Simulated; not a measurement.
# Residual resistivity of an alloy: Mo(100) with 4 layers of random Mo-Re, 2x2, part 2 of 2

How strongly does chemical disorder scatter in Mo(100) with 4 layers of random Mo-Re, 2x2?

unnamed code; plane-wave DFT, PBE, PAW files; ballistic transport by layer matching (Landauer), zero bias; PAW set soft_1.

So far. Step 3 (With 8 alloy layers): Over the solved energies the transmission per spin lies between 4.26 and 4.29, out of 6.74 channels of the lead on average (up to 6.84).

### 4. With 12 alloy layers

In 12 layers a share of 0.75 of the sites is given to Re at random. A fresh draw is used; the growth of the resistance with length is what counts.

System of this step: Mo(100) with 12 layers of random Mo-Re, 2x2. The cell holds 88 atoms: 52 Mo and 36 Re. Its edges and angles: a = 6.294 Å, b = 6.294 Å, c = 34.617 Å, α = 90.0°, β = 90.0°, γ = 90.0°. It derives from Mo. Regions: lead, 40 atoms (40 Mo); scattering region, 48 atoms (36 Re and 12 Mo). The structure is stacked along c, and the current runs across the ab planes.

input.yaml reads:

```yaml
crystal:
  lattice:
    - [6.294, 0.0, 0.0]
    - [0.0, 6.294, 0.0]
    - [0.0, 0.0, 34.617]
  atoms:
    - { symbol: Mo, position: [0.0, 0.0, 0.0227272727] }
    - { symbol: Mo, position: [0.0, 0.5, 0.0227272727] }
    - { symbol: Mo, position: [0.5, 0.0, 0.0227272727] }
    - { symbol: Mo, position: [0.5, 0.5, 0.0227272727] }
    - { symbol: Mo, position: [0.25, 0.25, 0.0681818182] }
    - { symbol: Mo, position: [0.25, 0.75, 0.0681818182] }
    - { symbol: Mo, position: [0.75, 0.25, 0.0681818182] }
    - { symbol: Mo, position: [0.75, 0.75, 0.0681818182] }
    - { symbol: Mo, position: [0.0, 0.0, 0.1136363636] }
    - { symbol: Mo, position: [0.0, 0.5, 0.1136363636] }
    - { symbol: Mo, position: [0.5, 0.0, 0.1136363636] }
    - { symbol: Mo, position: [0.5, 0.5, 0.1136363636] }
    - { symbol: Mo, position: [0.25, 0.25, 0.1590909091] }
    - { symbol: Mo, position: [0.25, 0.75, 0.1590909091] }
    - { symbol: Mo, position: [0.75, 0.25, 0.1590909091] }
    - { symbol: Mo, position: [0.75, 0.75, 0.1590909091] }
    - { symbol: Mo, position: [0.0, 0.0, 0.2045454545] }
    - { symbol: Mo, position: [0.0, 0.5, 0.2045454545] }
    - { symbol: Mo, position: [0.5, 0.0, 0.2045454545] }
    - { symbol: Mo, position: [0.5, 0.5, 0.2045454545] }
    - { symbol: Re, position: [0.25, 0.25, 0.25] }
    - { symbol: Re, position: [0.25, 0.75, 0.25] }
    - { symbol: Re, position: [0.75, 0.25, 0.25] }
    - { symbol: Re, position: [0.75, 0.75, 0.25] }
    - { symbol: Re, position: [0.0, 0.0, 0.2954545455] }
    - { symbol: Re, position: [0.0, 0.5, 0.2954545455] }
    - { symbol: Mo, position: [0.5, 0.0, 0.2954545455] }
    - { symbol: Re, position: [0.5, 0.5, 0.2954545455] }
    - { symbol: Re, position: [0.25, 0.25, 0.3409090909] }
    - { symbol: Re, position: [0.25, 0.75, 0.3409090909] }
    - { symbol: Re, position: [0.75, 0.25, 0.3409090909] }
    - { symbol: Re, position: [0.75, 0.75, 0.3409090909] }
    - { symbol: Re, position: [0.0, 0.0, 0.3863636364] }
    - { symbol: Mo, position: [0.0, 0.5, 0.3863636364] }
    - { symbol: Re, position: [0.5, 0.0, 0.3863636364] }
    - { symbol: Re, position: [0.5, 0.5, 0.3863636364] }
    - { symbol: Re, position: [0.25, 0.25, 0.4318181818] }
    - { symbol: Re, position: [0.25, 0.75, 0.4318181818] }
    - { symbol: Re, position: [0.75, 0.25, 0.4318181818] }
    - { symbol: Re, position: [0.75, 0.75, 0.4318181818] }
    - { symbol: Re, position: [0.0, 0.0, 0.4772727273] }
    - { symbol: Re, position: [0.0, 0.5, 0.4772727273] }
    - { symbol: Re, position: [0.5, 0.0, 0.4772727273] }
    - { symbol: Mo, position: [0.5, 0.5, 0.4772727273] }
    - { symbol: Mo, position: [0.25, 0.25, 0.5227272727] }
    - { symbol: Re, position: [0.25, 0.75, 0.5227272727] }
    - { symbol: Mo, position: [0.75, 0.25, 0.5227272727] }
    - { symbol: Mo, position: [0.75, 0.75, 0.5227272727] }
    - { symbol: Re, position: [0.0, 0.0, 0.5681818182] }
    - { symbol: Re, position: [0.0, 0.5, 0.5681818182] }
    - { symbol: Re, position: [0.5, 0.0, 0.5681818182] }
    - { symbol: Re, position: [0.5, 0.5, 0.5681818182] }
    - { symbol: Re, position: [0.25, 0.25, 0.6136363636] }
    - { symbol: Re, position: [0.25, 0.75, 0.6136363636] }
    - { symbol: Re, position: [0.75, 0.25, 0.6136363636] }
    - { symbol: Re, position: [0.75, 0.75, 0.6136363636] }
    - { symbol: Mo, position: [0.0, 0.0, 0.6590909091] }
    - { symbol: Mo, position: [0.0, 0.5, 0.6590909091] }
    - { symbol: Re, position: [0.5, 0.0, 0.6590909091] }
    - { symbol: Mo, position: [0.5, 0.5, 0.6590909091] }
    - { symbol: Re, position: [0.25, 0.25, 0.7045454545] }
    - { symbol: Mo, position: [0.25, 0.75, 0.7045454545] }
    - { symbol: Re, position: [0.75, 0.25, 0.7045454545] }
    - { symbol: Re, position: [0.75, 0.75, 0.7045454545] }
    - { symbol: Mo, position: [0.0, 0.0, 0.75] }
    - { symbol: Re, position: [0.0, 0.5, 0.75] }
    - { symbol: Mo, position: [0.5, 0.0, 0.75] }
    - { symbol: Re, position: [0.5, 0.5, 0.75] }
    - { symbol: Mo, position: [0.25, 0.25, 0.7954545455] }
    - { symbol: Mo, position: [0.25, 0.75, 0.7954545455] }
    - { symbol: Mo, position: [0.75, 0.25, 0.7954545455] }
    - { symbol: Mo, position: [0.75, 0.75, 0.7954545455] }
    - { symbol: Mo, position: [0.0, 0.0, 0.8409090909] }
    - { symbol: Mo, position: [0.0, 0.5, 0.8409090909] }
    - { symbol: Mo, position: [0.5, 0.0, 0.8409090909] }
    - { symbol: Mo, position: [0.5, 0.5, 0.8409090909] }
    - { symbol: Mo, position: [0.25, 0.25, 0.8863636364] }
    - { symbol: Mo, position: [0.25, 0.75, 0.8863636364] }
    - { symbol: Mo, position: [0.75, 0.25, 0.8863636364] }
    - { symbol: Mo, position: [0.75, 0.75, 0.8863636364] }
    - { symbol: Mo, position: [0.0, 0.0, 0.9318181818] }
    - { symbol: Mo, position: [0.0, 0.5, 0.9318181818] }
    - { symbol: Mo, position: [0.5, 0.0, 0.9318181818] }
    - { symbol: Mo, position: [0.5, 0.5, 0.9318181818] }
    - { symbol: Mo, position: [0.25, 0.25, 0.9772727273] }
    - { symbol: Mo, position: [0.25, 0.75, 0.9772727273] }
    - { symbol: Mo, position: [0.75, 0.25, 0.9772727273] }
    - { symbol: Mo, position: [0.75, 0.75, 0.9772727273] }
kpoints:
  mp_grid: { grid: [4, 4, 1] }
hamiltonian:
  xc: pbe
  pseudopotentials: { kind: paw, paw: { folder: soft_1 } }
scf:
  occupations: { method: fermi_dirac, width: 0.1 }
output:
  transmission: { leads: [[0, 4]], kmesh: [8, 8], e_range: [-0.05, 0.05], de: 0.05 }
  write_potential: true
  write_density: true
  volumetric_format: npy
```

The run is started by

```console
$ dft run input.yaml --threads 4 --pin off --max-ram 15360MiB --backend cpu --events-out ev --progress --plain --runs-dir out
```

Numbers of over 12 decimals in the logs are rounded to 6 here.

What it wrote:

```text
[...]
Crystal: 88 atoms, lattice volume = 1371.333 Å³
Basis set: ecut = 420 eV, 26839 PW (Γ)
Bands: 761, of which v1, the nominal top of the filled ones, is band 634 counted from 1 (633 counted from 0)
Symmetry: 1 space group operations
[...]
k-points: 10 of 16 (time reversal used)
[...]
SCF iter   1: F=—  HF=-649082.118376 eV  |F-HF|=—  |Δ(HF+E_count)|=         —  Δρ=1.29e-1  dr2=1.42e3  ethr=3.10e-3  ⟨swp⟩=5.0  Hψ=23182  notcnv=0
[...]
SCF iter  10: F=-649001.108331 eV  HF=-649001.108331 eV  |F-HF|=1.77e-8  |Δ(HF+E_count)|=   9.66e-9  Δρ=3.40e-7  dr2=1.83e-8  ethr=7.89e-12  ⟨swp⟩=7.1  Hψ=17584  notcnv=0
SCF 1 converged in 10 iterations: F = -649001.108331 eV  dr2 = 1.83e-8
[...]
transmission: 234 of 2312 steps passed
transmission: 465 of 2312 steps passed
[...]
transmission: 2312 of 2312 steps passed
SCF converged after 10 iterations
Free energy (F): -649001.108331 eV
[...]
Internal energy: -648998.428618 eV  (E = F + TS)
E sigma→0 (E₀):  -648999.768475 eV
Entropy (-TS):   -2.679713 eV (-30.451 meV/atom)
Fermi energy:    22.067268 eV
[...]
--- Band table (eV; the first three rows and the last of 10) ---
  k-point 0: bands = [... 630 lower, 22.0245, 22.0262, 22.0585, 22.0644, 22.1620, 22.2048, 22.2444, 22.2484, ... 123 higher]
  k-point 1: bands = [... 630 lower, 21.9528, 21.9550, 21.9618, 21.9717, 22.0047, 22.0176, 22.0248, 22.0270, ... 123 higher]
  k-point 2: bands = [... 630 lower, 22.0267, 22.0441, 22.0512, 22.0646, 22.0680, 22.0971, 22.1078, 22.1126, ... 123 higher]
  k-point 9: bands = [... 630 lower, 22.5008, 22.5078, 22.5872, 22.5884, 22.5999, 22.6020, 22.6104, 22.6172, ... 123 higher]
--- Transmission ---
  basis      : 349 plane waves across, 68 finite elements along
  points     : 34, standing for a mesh of 8 x 8
[...]
channels       : 6.593750e0 a spin
[...]
slowest decay  : 0.0457 /Å at (0.3750, 0.5000)
  junction   : crystal 0 to crystal 0, 0.70 to 33.74 Å
    transmission   : 4.017204e0 a spin
[...]
```

It took 21 min on 4 threads of Arm Neoverse V2, shared host; peak memory 8.5 GiB.

Numbers from this step:

```yaml
free_energy: -649001.1083 eV
energy_at_zero_smearing: -648999.7685 eV
fermi_energy: 22.07 eV
transmission_per_spin_nearest_the_fermi_level: 4.017
open_channels_per_spin_nearest_the_fermi_level: 6.594
step_of_the_lead_s_potential: 7.2 meV
```

Per spin. The transmission, zone mean by energy, zero at the Fermi level:

```tsv
energy (eV)	transmission, zone mean
-0.0500	3.92
0.0000	4.02
0.0500	4.20
```

Over the solved energies the transmission per spin lies between 3.92 and 4.20, out of 6.64 channels of the lead on average (up to 6.78).

### 5. Resistance against length

This step: plane-wave DFT, PBE, PAW files; ballistic transport by layer matching (Landauer), zero bias; residual resistivity from the slope of the area resistance, atoms on the host's lattice; PAW set soft_1.

This step gave:

```
resistivity           : 16.24 µΩ cm
intercept             : 0.2016 fΩ m²
scatter about the fit : 0.02210 fΩ m²
```

Resistance, by row:

```tsv
run	length (Å)	T	channels N	RA (fΩ m²)
n4	6.294	4.851	6.677	0.2881
n8	12.59	4.275	6.74	0.4372
n12	18.88	4.048	6.635	0.4925
```

The area resistance by length of the alloy:

```tsv
length of the alloy (Å)	area resistance (fΩ m²)
6.29	0.288
12.59	0.437
18.88	0.493
```

The area resistance goes from 0.29 to 0.49 fΩ m² between 6.3 and 18.9 Å, a slope of 16 µΩ cm.

By hand from the end points: (0.4925 − 0.2881) fΩ m² / (18.88 − 6.29) Å = 16 µΩ cm, since 1 fΩ m² per Å is 1000 µΩ cm.

### 6. Outcome

| Property | Result |
| --- | --- |
| resistivity from the slope | 16.2 µΩ cm |
| area resistance over 6.29 Å | 0.288 fΩ m² |
| area resistance over 12.6 Å | 0.437 fΩ m² |
| area resistance over 18.9 Å | 0.493 fΩ m² |

**Reading.** The slope gives 16 µΩ cm. The points scatter by 0.022 fΩ m² about the line, with one random draw a length in a 2x2 cell, so the slope is a rough value. The lead's own channel count moves between the runs (6.68, 6.74 and 6.64), which shifts RA and the slope too. Read with a model of isotropic scattering on a spherical Fermi surface and the lead's 1.3×10¹⁵ S/m², this slope means a mean free path near 38 Å (a rough figure, since the alloy's own channel count differs); over these lengths the model's slope is 1.08 times its bulk resistivity, which would be 15 µΩ cm. The atoms sit on the host's lattice, so scattering by size misfit is left out. With 75 % of Re, whose own structure is another, this is a hypothetical phase. Spin-orbit coupling is left out, which matters for Re.

[Logs are printed without paths, hosts, clocks, repeated set-up lines and the standing remarks that a program may print on its own settings, such as how far it seeks lower states.]

[Hosts, paths, dates, database ids (printed as entryN), source tags and the programs' standing remarks are cut or masked in the printed files.]
